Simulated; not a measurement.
**Dielectric response of KCaF3 (001), KF faces films**

Wanted: ε of perovskite KCaF3 (001), KF faces by finite fields on slabs, and the band edges against the vacuum where run.

Method: plane-wave DFT, PBEsol, built-in PAW.

### 1. Starting point

The cell holds 12 atoms: 3 K, 7 F and 2 Ca. Cell: a = 4.380 Å, b = 4.380 Å, c = 26.760 Å, α = 90.0°, β = 90.0°, γ = 90.0°. It derives from KCaF3 (perovskite KCaF3). Vacuum lies along c.

### 2. Relaxing the slab, 12 atoms, units 2

The structure is relaxed first, because levels and dipoles at a surface follow the positions of the outer atoms.

input.yaml

```yaml
crystal:
  lattice:
    - [4.38, 0.0, 0.0]
    - [0.0, 4.38, 0.0]
    - [0.0, 0.0, 26.76]
  atoms:
    - { symbol: K, position: [0.0, 0.0, 0.33632287] }
    - { symbol: F, position: [0.5, 0.5, 0.33632287] }
    - { symbol: Ca, position: [0.5, 0.5, 0.418161435] }
    - { symbol: F, position: [0.0, 0.5, 0.418161435] }
    - { symbol: F, position: [0.5, 0.0, 0.418161435] }
    - { symbol: K, position: [0.0, 0.0, 0.5] }
    - { symbol: F, position: [0.5, 0.5, 0.5] }
    - { symbol: Ca, position: [0.5, 0.5, 0.581838565] }
    - { symbol: F, position: [0.0, 0.5, 0.581838565] }
    - { symbol: F, position: [0.5, 0.0, 0.581838565] }
    - { symbol: K, position: [0.0, 0.0, 0.66367713] }
    - { symbol: F, position: [0.5, 0.5, 0.66367713] }
kpoints:
  mp_grid: { grid: [6, 6, 1] }
hamiltonian:
  xc: pbesol
scf:
  occupations: { method: fixed }
  convergence: { dr2_threshold: 1.0e-09 }
efield:
  axis: 3
  dipole_correction: true
  ramp_position: 0.97
  ramp_width: 0.06
relax:
  f_tol: 0.003
  max_steps: 100
output:
  eigenvalues: true
  write_potential: true
  write_density: true
  volumetric_format: npy
```

Launch:

```bash
$ dft run input.yaml --threads 8 --pin off --max-ram 12288MiB --backend cpu --events-out ev --progress --plain --runs-dir out
```

Numbers of over 12 decimals in the logs are rounded to 6 here.

Log:

```text
Engine: dft, aarch64-unknown-linux-gnu
Pseudopotentials: kind: paw
Pseudopotential: K, paw, valence charge 9, recommended cutoff 420 eV (normal), K.paw
Pseudopotential: F, paw, valence charge 7, recommended cutoff 420 eV (normal), F.paw
Pseudopotential: Ca, paw, valence charge 10, recommended cutoff 420 eV (normal), Ca.paw
Functional definition: PBEsol
  exchange = pbesol_x
  correlation = pbesol_c
Crystal: 12 atoms, lattice volume = 513.375 Å³
Basis set: ecut = 420 eV, 10097 PW (Γ), exchange–correlation on 60×60×360 points (8 copies of the dense FFT grid, shifted against one another)
Bands: 60, of which v1, the nominal top of the filled ones, is band 48 counted from 1 (47 counted from 0)
Symmetry: 8 space group operations
k-points: 10 of 36
Non-local potential: K, projectors of the file, l = 0: 3, l = 1: 2, l = 2: 2
Non-local potential: F, projectors of the file, l = 0: 2, l = 1: 2, l = 2: 1
Non-local potential: Ca, projectors of the file, l = 0: 3, l = 1: 2, l = 2: 2
PAW form: soft (Blöchl's): semilocal exchange-correlation on the pseudo side does not see the compensation charge
PAW frozen core: K, regenerated for the run's functional, and the local potential with it (the file was generated under x = pbe(κ = 0.804, μ = 0.219515), c = pbe(β = 0.066725))
PAW frozen core: F, regenerated for the run's functional, and the local potential with it (the file was generated under x = pbe(κ = 0.804, μ = 0.219515), c = pbe(β = 0.066725))
PAW frozen core: Ca, regenerated for the run's functional, and the local potential with it (the file was generated under x = pbe(κ = 0.804, μ = 0.219515), c = pbe(β = 0.066725))
PAW one-centre angular grid: K, 110 points (default); XC on 64 Gauss nodes
PAW one-centre angular grid: F, 110 points (default); XC on 64 Gauss nodes
PAW one-centre angular grid: Ca, 110 points (default); XC on 64 Gauss nodes
Initial density: superposition of atomic densities (neutral atoms: chi_scale 0, normalization atom), corrected by the library's trained network
Initial wavefunctions: pseudopotential atomic-orbital guess
Functional: x = pbesol(κ = 0.804, μ = 0.123457), c = pbesol(β = 0.046)
SCF iter   1: F=—  HF=-13757.967960 eV  |F-HF|=—  |Δ(HF+E_count)|=         —  Δρ=6.90e-3  dr2=1.54e-1  ethr=1.77e-3  p=0.000 e·Å  D=7.78e-14 V/Å  ΔV_dip=-0.00 eV  dr2_dipole=1.66e-9  V_vac-E_F(+/−)=5.90/5.90 eV  ⟨swp⟩=4.9  Hψ=1941  notcnv=0  defer=82
efield: sawtooth ramp at fractional position 0.9700 (set: `efield.ramp_position`, or a place that a band, a saddle search or an elastic batch's reference lends), width 0.0600; the density the first Hamiltonian is built on has a dipole p = 0.000 e·Å; the dipole correction subtracts the counter field D = 7.78e-14 V/Å, which shifts the + side's vacuum level by -0.00 eV against the − side's; the planar-averaged density in the ramp window peaks in size at 8.4e-6 e/Å³
preconditioner: auto → Resta (q_TF=auto, 2.063 Å⁻¹)  ε∞=1.9  [insulator: Δε(μ)=5.003 eV  Ē_g=16.052 eV  n_scr=80 (ndim 8)  ℏωp=15.2 eV  f_vac=0.582  ε∞_Penn≈1.9  vacuum switching on, ρ_ref=1.9e-2 e/Å³]
SCF iter   2: F=—  HF=-13757.931428 eV  |F-HF|=—  |Δ(HF+E_count)|=   3.65e-2  Δρ=2.53e-3  dr2=1.88e-2  ethr=1.61e-4  p=0.000 e·Å  D=9.94e-6 V/Å  ΔV_dip=-0.00 eV  dr2_dipole=7.16e-10  V_vac-E_F(+/−)=6.06/6.06 eV  ⟨swp⟩=2.0  Hψ=1144  notcnv=0  defer=97
density mixer auto → msr1: gapped (density of states about μ 0.00 of a free-electron gas's, 80 screened modes)
SCF iter   3: F=—  HF=-13757.926298 eV  |F-HF|=—  |Δ(HF+E_count)|=   5.13e-3  Δρ=5.06e-4  dr2=1.17e-3  ethr=1.96e-5  p=0.000 e·Å  D=5.25e-6 V/Å  ΔV_dip=-0.00 eV  dr2_dipole=1.73e-10  V_vac-E_F(+/−)=5.96/5.96 eV  ⟨swp⟩=2.1  Hψ=969  notcnv=0  defer=100
SCF iter   4: F=—  HF=-13757.926303 eV  |F-HF|=—  |Δ(HF+E_count)|=   4.88e-6  Δρ=1.87e-4  dr2=1.20e-4  ethr=1.22e-6  p=-0.000 e·Å  D=-1.63e-6 V/Å  ΔV_dip=0.00 eV  dr2_dipole=2.27e-11  V_vac-E_F(+/−)=5.91/5.91 eV  ⟨swp⟩=2.7  Hψ=1051  notcnv=0  defer=100
SCF iter   5: F=—  HF=-13757.926306 eV  |F-HF|=—  |Δ(HF+E_count)|=   3.30e-6  Δρ=7.43e-5  dr2=1.61e-5  ethr=1.25e-7  p=-0.000 e·Å  D=-8.21e-7 V/Å  ΔV_dip=0.00 eV  dr2_dipole=4.21e-12  V_vac-E_F(+/−)=5.90/5.90 eV  ⟨swp⟩=2.1  Hψ=943  notcnv=0  defer=100
SCF iter   6: F=—  HF=-13757.926311 eV  |F-HF|=—  |Δ(HF+E_count)|=   4.28e-6  Δρ=1.54e-5  dr2=8.35e-7  ethr=1.68e-8  p=0.000 e·Å  D=1.87e-7 V/Å  ΔV_dip=-0.00 eV  dr2_dipole=1.13e-13  V_vac-E_F(+/−)=5.90/5.90 eV  ⟨swp⟩=2.0  Hψ=771  notcnv=0  defer=100
SCF iter   7: F=—  HF=-13757.926193 eV  |F-HF|=—  |Δ(HF+E_count)|=   1.18e-4  Δρ=3.47e-6  dr2=3.85e-8  ethr=8.70e-10  p=0.000 e·Å  D=1.17e-7 V/Å  ΔV_dip=-0.00 eV  dr2_dipole=2.08e-14  V_vac-E_F(+/−)=5.90/5.90 eV  ⟨swp⟩=2.0  Hψ=900  notcnv=0  defer=83
SCF iter   8: F=—  HF=-13757.926193 eV  |F-HF|=—  |Δ(HF+E_count)|=   7.25e-8  Δρ=8.99e-7  dr2=2.33e-9  ethr=4.01e-11  p=0.000 e·Å  D=3.54e-8 V/Å  ΔV_dip=-0.00 eV  dr2_dipole=8.00e-15  V_vac-E_F(+/−)=5.90/5.90 eV  ⟨swp⟩=2.0  Hψ=968  notcnv=0  defer=89
iter 9 did not close the SCF: its close was put off until two iterations running show no level that it waits for move by more than its bar (scf_convergence_deferred on its scf_iter line)
SCF iter   9: F=-13757.926193 eV  HF=-13757.926193 eV  |F-HF|=5.86e-10  |Δ(HF+E_count)|=   1.35e-9  Δρ=5.19e-7  dr2=9.02e-10  ethr=1.04e-12  p=0.000 e·Å  D=5.48e-9 V/Å  ΔV_dip=-0.00 eV  dr2_dipole=3.54e-17  V_vac-E_F(+/−)=5.90/5.90 eV  ⟨swp⟩=46.5  Hψ=5616  notcnv=0
iter 10 did not close the SCF: its close was put off until two iterations running show no level that it waits for move by more than its bar (scf_convergence_deferred on its scf_iter line)
SCF iter  10: F=-13757.926193 eV  HF=-13757.926193 eV  |F-HF|=8.19e-11  |Δ(HF+E_count)|=  5.09e-11  Δρ=7.73e-8  dr2=2.23e-11  ethr=1.00e-12  p=-0.000 e·Å  D=-9.68e-10 V/Å  ΔV_dip=0.00 eV  dr2_dipole=2.01e-17  V_vac-E_F(+/−)=5.90/5.90 eV  ⟨swp⟩=5.2  Hψ=3094  notcnv=0
SCF iter  11: F=-13757.926193 eV  HF=-13757.926193 eV  |F-HF|=7.64e-11  |Δ(HF+E_count)|=  3.64e-12  Δρ=2.67e-8  dr2=2.70e-12  ethr=1.00e-12  p=0.000 e·Å  D=2.38e-10 V/Å  ΔV_dip=-0.00 eV  dr2_dipole=8.35e-19  V_vac-E_F(+/−)=5.90/5.90 eV  ⟨swp⟩=5.0  Hψ=2635  notcnv=0
SCF 1 converged in 11 iterations: F = -13757.926193 eV  dr2 = 2.70e-12
  greatest PAW one-centre occupation: 0.996 electrons in one spin orbital (limit 2), on the Ca atom at site 7 (counted from 0), in its partial waves of l = 0
relax step   1: F+E_penalty+E_count = -13757.92619273 eV  Δ(F+E_penalty+E_count) = +0.000e0 eV  max|allowed force component| = 5.366e-1 eV/Å  Δτ_max = 0.0000 Å  (11 SCF iters, accepted)
[...]
SCF iter   8: F=-13758.084711 eV  HF=-13758.084711 eV  |F-HF|=2.42e-10  |Δ(HF+E_count)|=   3.39e-9  Δρ=1.56e-7  dr2=9.92e-11  ethr=1.04e-12  p=-0.000 e·Å  D=-7.81e-9 V/Å  ΔV_dip=0.00 eV  dr2_dipole=3.11e-16  V_vac-E_F(+/−)=6.78/6.78 eV  ⟨swp⟩=20.1  Hψ=4200  notcnv=0
SCF 3 converged in 8 iterations: F = -13758.084711 eV  dr2 = 9.92e-11
relax step   3: F+E_penalty+E_count = -13758.08471063 eV  Δ(F+E_penalty+E_count) = -9.317e-3 eV  max|allowed force component| = 1.940e-1 eV/Å  Δτ_max = 0.0300 Å  (8 SCF iters, accepted)
[...]
relax step   4: F+E_penalty+E_count = -13758.09097909 eV  Δ(F+E_penalty+E_count) = -6.268e-3 eV  max|allowed force component| = 1.558e-2 eV/Å  Δτ_max = 0.0402 Å  (8 SCF iters, accepted)
SCF iter   1: F=—  HF=-13758.091233 eV  |F-HF|=—  |Δ(HF+E_count)|=         —  Δρ=1.35e-4  dr2=1.91e-4  ethr=1.12e-6  p=0.000 e·Å  D=1.97e-9 V/Å  ΔV_dip=-0.00 eV  dr2_dipole=2.26e-15  V_vac-E_F(+/−)=6.81/6.81 eV  ⟨swp⟩=3.1  Hψ=1207  notcnv=0  defer=100
efield: sawtooth ramp at fractional position 0.9700 (set: `efield.ramp_position`, or a place that a band, a saddle search or an elastic batch's reference lends), width 0.0600; the density the first Hamiltonian is built on has a dipole p = 0.000 e·Å; the dipole correction subtracts the counter field D = 1.97e-9 V/Å, which shifts the + side's vacuum level by -0.00 eV against the − side's; the planar-averaged density in the ramp window peaks in size at 6.1e-8 e/Å³
preconditioner: auto → Resta (q_TF=auto, 2.063 Å⁻¹)  ε∞=1.8  [insulator: Δε(μ)=5.672 eV  Ē_g=16.650 eV  n_scr=80 (ndim 8)  ℏωp=15.2 eV  f_vac=0.593  ε∞_Penn≈1.8  vacuum switching on, ρ_ref=2.0e-2 e/Å³]
SCF iter   2: F=—  HF=-13758.091173 eV  |F-HF|=—  |Δ(HF+E_count)|=   6.01e-5  Δρ=5.95e-5  dr2=2.78e-5  ethr=1.99e-7  p=-0.000 e·Å  D=-1.37e-8 V/Å  ΔV_dip=0.00 eV  dr2_dipole=1.06e-14  V_vac-E_F(+/−)=6.81/6.81 eV  ⟨swp⟩=2.0  Hψ=913  notcnv=0  defer=100  κ⁻¹=1.0e0(r=1)
density mixer auto → broyden: gapped, where msr1 would fit the directions that read negative (density of states about μ 0.00 of a free-electron gas's, 80 screened modes)
SCF iter   3: F=—  HF=-13758.091169 eV  |F-HF|=—  |Δ(HF+E_count)|=   3.94e-6  Δρ=2.05e-5  dr2=1.40e-6  ethr=2.89e-8  p=-0.000 e·Å  D=-5.52e-8 V/Å  ΔV_dip=0.00 eV  dr2_dipole=3.29e-15  V_vac-E_F(+/−)=6.82/6.82 eV  ⟨swp⟩=2.0  Hψ=755  notcnv=0  defer=95  κ⁻¹=6.5e-2(r=2)
SCF iter   4: F=—  HF=-13758.091050 eV  |F-HF|=—  |Δ(HF+E_count)|=   1.19e-4  Δρ=8.00e-6  dr2=1.91e-7  ethr=1.45e-9  p=-0.000 e·Å  D=-4.51e-8 V/Å  ΔV_dip=0.00 eV  dr2_dipole=1.17e-14  V_vac-E_F(+/−)=6.81/6.81 eV  ⟨swp⟩=2.3  Hψ=917  notcnv=0  defer=71  κ⁻¹=4.4e-3(r=3)
SCF iter   5: F=—  HF=-13758.091050 eV  |F-HF|=—  |Δ(HF+E_count)|=   1.27e-7  Δρ=2.20e-6  dr2=1.34e-8  ethr=1.99e-10  p=-0.000 e·Å  D=-7.90e-8 V/Å  ΔV_dip=0.00 eV  dr2_dipole=3.42e-15  V_vac-E_F(+/−)=6.81/6.81 eV  ⟨swp⟩=2.0  Hψ=869  notcnv=0  defer=75  κ⁻¹=3.2e-4(r=4)
SCF iter   6: F=—  HF=-13758.091050 eV  |F-HF|=—  |Δ(HF+E_count)|=   1.09e-8  Δρ=6.96e-7  dr2=1.10e-9  ethr=1.40e-11  p=-0.000 e·Å  D=-6.26e-8 V/Å  ΔV_dip=0.00 eV  dr2_dipole=1.33e-15  V_vac-E_F(+/−)=6.81/6.81 eV  ⟨swp⟩=2.0  Hψ=909  notcnv=0  defer=76  κ⁻¹=6.7e-5(r=5)
SCF iter   7: F=-13758.091050 eV  HF=-13758.091050 eV  |F-HF|=3.78e-10  |Δ(HF+E_count)|=  6.40e-10  Δρ=2.81e-7  dr2=1.12e-10  ethr=1.04e-12  p=-0.000 e·Å  D=-5.34e-8 V/Å  ΔV_dip=0.00 eV  dr2_dipole=3.35e-16  V_vac-E_F(+/−)=6.81/6.81 eV  ⟨swp⟩=16.3  Hψ=3736  notcnv=0
SCF 5 converged in 7 iterations: F = -13758.091050 eV  dr2 = 1.12e-10
relax step   5: F+E_penalty+E_count = -13758.09105012 eV  Δ(F+E_penalty+E_count) = -7.103e-5 eV  max|allowed force component| = 1.560e-3 eV/Å  Δτ_max = 0.0037 Å  (7 SCF iters, accepted)
WARN: The output density's exchange-correlation potential varies sharply where the density is thin. Do not read a vacuum level from v_tot or v_xc, or from such a field of the output density. On a cell that repeats whose density bears no net charge and no dipole along the vacuum's axis use v_es (v_loc + v_h of the components); under efield.dipole_correction with no amplitude use v_es + v_field, which holds any externa [...]
SCF converged after 7 iterations
Stability not checked: this state was not tested for a lower state beside it, because the mixer in use, unlike msr1, does not test its closes by its own steps (another_mixer; see scf.mixing.algorithm and scf.lower_state_search)
Free energy (F): -13758.091050 eV
Harris-Foulkes:  -13758.091050 eV  (|F-HF|=3.78e-10)
Internal energy: -13758.091050 eV  (E = F + TS)
E sigma→0 (E₀):  -13758.091050 eV
Fermi energy:    -3.274042 eV
Dipole field:    D = -0.000000 V/Å  (p = -0.000000 e·Å, saw-weighted, corrected)
Work function:   Φ+ = 6.8136 eV   Φ− = 6.8136 eV
Levels:          The Fermi level and band energies are counted from a zero that moves with the ramp; work functions are not
--- Per-component energies (eV) ---
  E_band       = -1319.200518
  E_kinetic    = 2766.570055
  E_local      = -82199.378313  (includes V_loc(G=0)·N_el)
  E_nonlocal   = 685.782397
  E_hartree    = 39826.751150
  E_xc         = -1227.611194
  E_vxc        = -1547.996994  (∫ρ·V_xc dr)
  E_paw        = -5314.045149  (= ΣΔE_a)
  E_vpaw       = -677.694110  (= ΣTr[D̂ρ^β])
  E_aug_tail   = 0.014214  (compensation charges beyond the density's cutoff)
  E_efield     = 0.000000  (sawtooth field / dipole correction)
  E_vefield    = -0.000000  (∫n·V_field dr)
  E_ewald      = 31702.967448
  E_core_change = 0.858343  (= ΣΔE_core)
  E_smearing   = -0.000000  (= −TS)
  E_closure    = -0.000000  (closes the sum)
  Σ components = -13758.091050   (vs F -13758.091050, Δ=0.00e0)
--- Forces (eV/Å), atoms counted from 1 ---
  atom   1  K     -0.00000000     0.00000000    -0.00018342
  atom   2  F      0.00000000     0.00000000     0.00081218
  atom   3  Ca     0.00000000     0.00000000     0.00021058
  atom   4  F     -0.00000000     0.00000000    -0.00155954
  atom   5  F      0.00000000     0.00000000    -0.00155954
  atom   6  K      0.00000000     0.00000000    -0.00000005
  atom   7  F     -0.00000000     0.00000000    -0.00000010
  atom   8  Ca     0.00000000     0.00000000    -0.00021032
  atom   9  F     -0.00000000     0.00000000     0.00155943
  atom  10  F      0.00000000     0.00000000     0.00155943
  atom  11  K      0.00000000     0.00000000     0.00018391
  atom  12  F     -0.00000000     0.00000000    -0.00081270
  max |Σ_I F_I| component: 1.45e-7 eV/Å
--- Band table (eV; the first three rows and the last of 10) ---
  k-point 0: bands = [... 44 lower, -3.3183, -3.3089, -3.3089, -3.2884, 2.4036, 2.6005, 3.3135, 3.7768, ... 8 higher]
  k-point 1: bands = [... 44 lower, -3.3399, -3.3356, -3.3260, -3.2757, 2.7102, 2.8581, 3.5744, 4.0003, ... 8 higher]
  k-point 2: bands = [... 44 lower, -3.3697, -3.3675, -3.3593, -3.2864, 3.4796, 3.5564, 4.3029, 4.6474, ... 8 higher]
  k-point 9: bands = [... 44 lower, -3.3272, -3.3154, -3.3154, -3.3105, 5.5690, 5.7712, 5.8703, 5.8703, ... 8 higher]
--- Relaxed structure (5 steps of the walk, 5 accepted, 0 SCFs on fresh bases) ---
  F+E_penalty+E_count = -13758.09105012 eV   max|allowed force component| = 1.560e-3 eV/Å
  atoms:
    - { symbol: K, position: [0, 0.0, 0.346233] }
    - { symbol: F, position: [0.5, 0.5, 0.335340] }
    - { symbol: Ca, position: [0.5, 0.5, 0.416671] }
    - { symbol: F, position: [0, 0.5, 0.418216] }
    - { symbol: F, position: [0.5, 0.0, 0.418216] }
    - { symbol: K, position: [0, 0.0, 0.500000] }
    - { symbol: F, position: [0.5, 0.5, 0.500000] }
    - { symbol: Ca, position: [0.5, 0.5, 0.583329] }
    - { symbol: F, position: [0, 0.5, 0.581784] }
    - { symbol: F, position: [0.5, 0.0, 0.581784] }
    - { symbol: K, position: [0, 0.0, 0.653767] }
    - { symbol: F, position: [0.5, 0.5, 0.664660] }
```

Wall time 42 s (8 threads of Arm Neoverse N1, shared host); peak memory 1.5 GiB; 5.3 min of CPU time.

The steps of the relaxation:

```
step  energy less that of the first step (eV)  largest force component (eV/Å)
   1                                   0.0000                          0.5366
   2                                  -0.1492                          0.3064
   3                                  -0.1585                          0.1940
   4                                  -0.1648                          0.0156
   5                                  -0.1649                          0.0016
```

Forces are held to the 8 operations that the run works with; a distortion that breaks them can't arise in this run.

The atoms that moved most (Å):

```
atom     dx     dy      dz  length
 K11  0.000  0.000  -0.265   0.265
  K1  0.000  0.000   0.265   0.265
 Ca8  0.000  0.000   0.040   0.040
 Ca3  0.000  0.000  -0.040   0.040
 F12  0.000  0.000   0.026   0.026
  F2  0.000  0.000  -0.026   0.026
```

Numbers from this step:

| Quantity | Value |
| --- | --- |
| gap on the k-mesh | 5.678 eV |
| dipole along the normal | -1.08e-7 e·Å |
| ionisation energy, upper face | 6.814 eV |
| electron affinity, upper face | 1.136 eV |

Running mean over 4.38 Å of the planar mean; the ramp of the sawtooth is left out. The electron's electrostatic potential energy less the highest filled level by z:

```
z (Å)  electron's electrostatic potential energy less the highest filled level (eV)
  3.5                                                                          6.81
  4.0                                                                          6.81
  4.5                                                                          6.81
  5.0                                                                          6.81
  5.5                                                                          6.80
  6.0                                                                          6.76
  6.5                                                                          6.42
  7.0                                                                          5.53
  7.5                                                                          4.71
  8.0                                                                          4.27
  8.5                                                                          3.75
  9.0                                                                          2.45
  9.5                                                                          1.22
 10.0                                                                         0.830
 10.5                                                                         0.644
 11.0                                                                         0.412
 11.5                                                                         0.347
 12.0                                                                         0.509
 12.5                                                                         0.667
 13.0                                                                         0.775
 13.5                                                                         0.809
 14.0                                                                         0.726
 14.5                                                                         0.605
 15.0                                                                         0.409
 15.5                                                                         0.347
 16.0                                                                         0.521
 16.5                                                                         0.737
 17.0                                                                         0.952
 17.5                                                                          1.72
 18.0                                                                          3.16
 18.5                                                                          4.06
 19.0                                                                          4.44
 19.5                                                                          5.05
 20.0                                                                          6.00
 20.5                                                                          6.66
 21.0                                                                          6.79
 21.5                                                                          6.81
 22.0                                                                          6.81
 22.5                                                                          6.81
 23.0                                                                          6.81
 23.5                                                                          6.81
```

The relaxation took 5 steps and lowered the energy by 0.16 eV; the largest force on the free atoms ends at 0.0016 eV/Å.

The gap is 5.68 eV, with the valence edge 6.81 eV and the conduction edge 1.14 eV under the upper vacuum level.

(Continued in part 2 of 4.)

[Logs are printed without paths, hosts, clocks, repeated set-up lines and the standing remarks that a program may print on its own settings, such as how far it seeks lower states.]

[Hosts, paths, dates, database ids (printed as entryN), source tags and the programs' standing remarks are cut or masked in the printed files.]

[Maps of the electrostatic potential energy from the program leave out the sawtooth potential of an applied field or a dipole correction, so their vacuum need not be flat; planar profiles and work functions include it.]
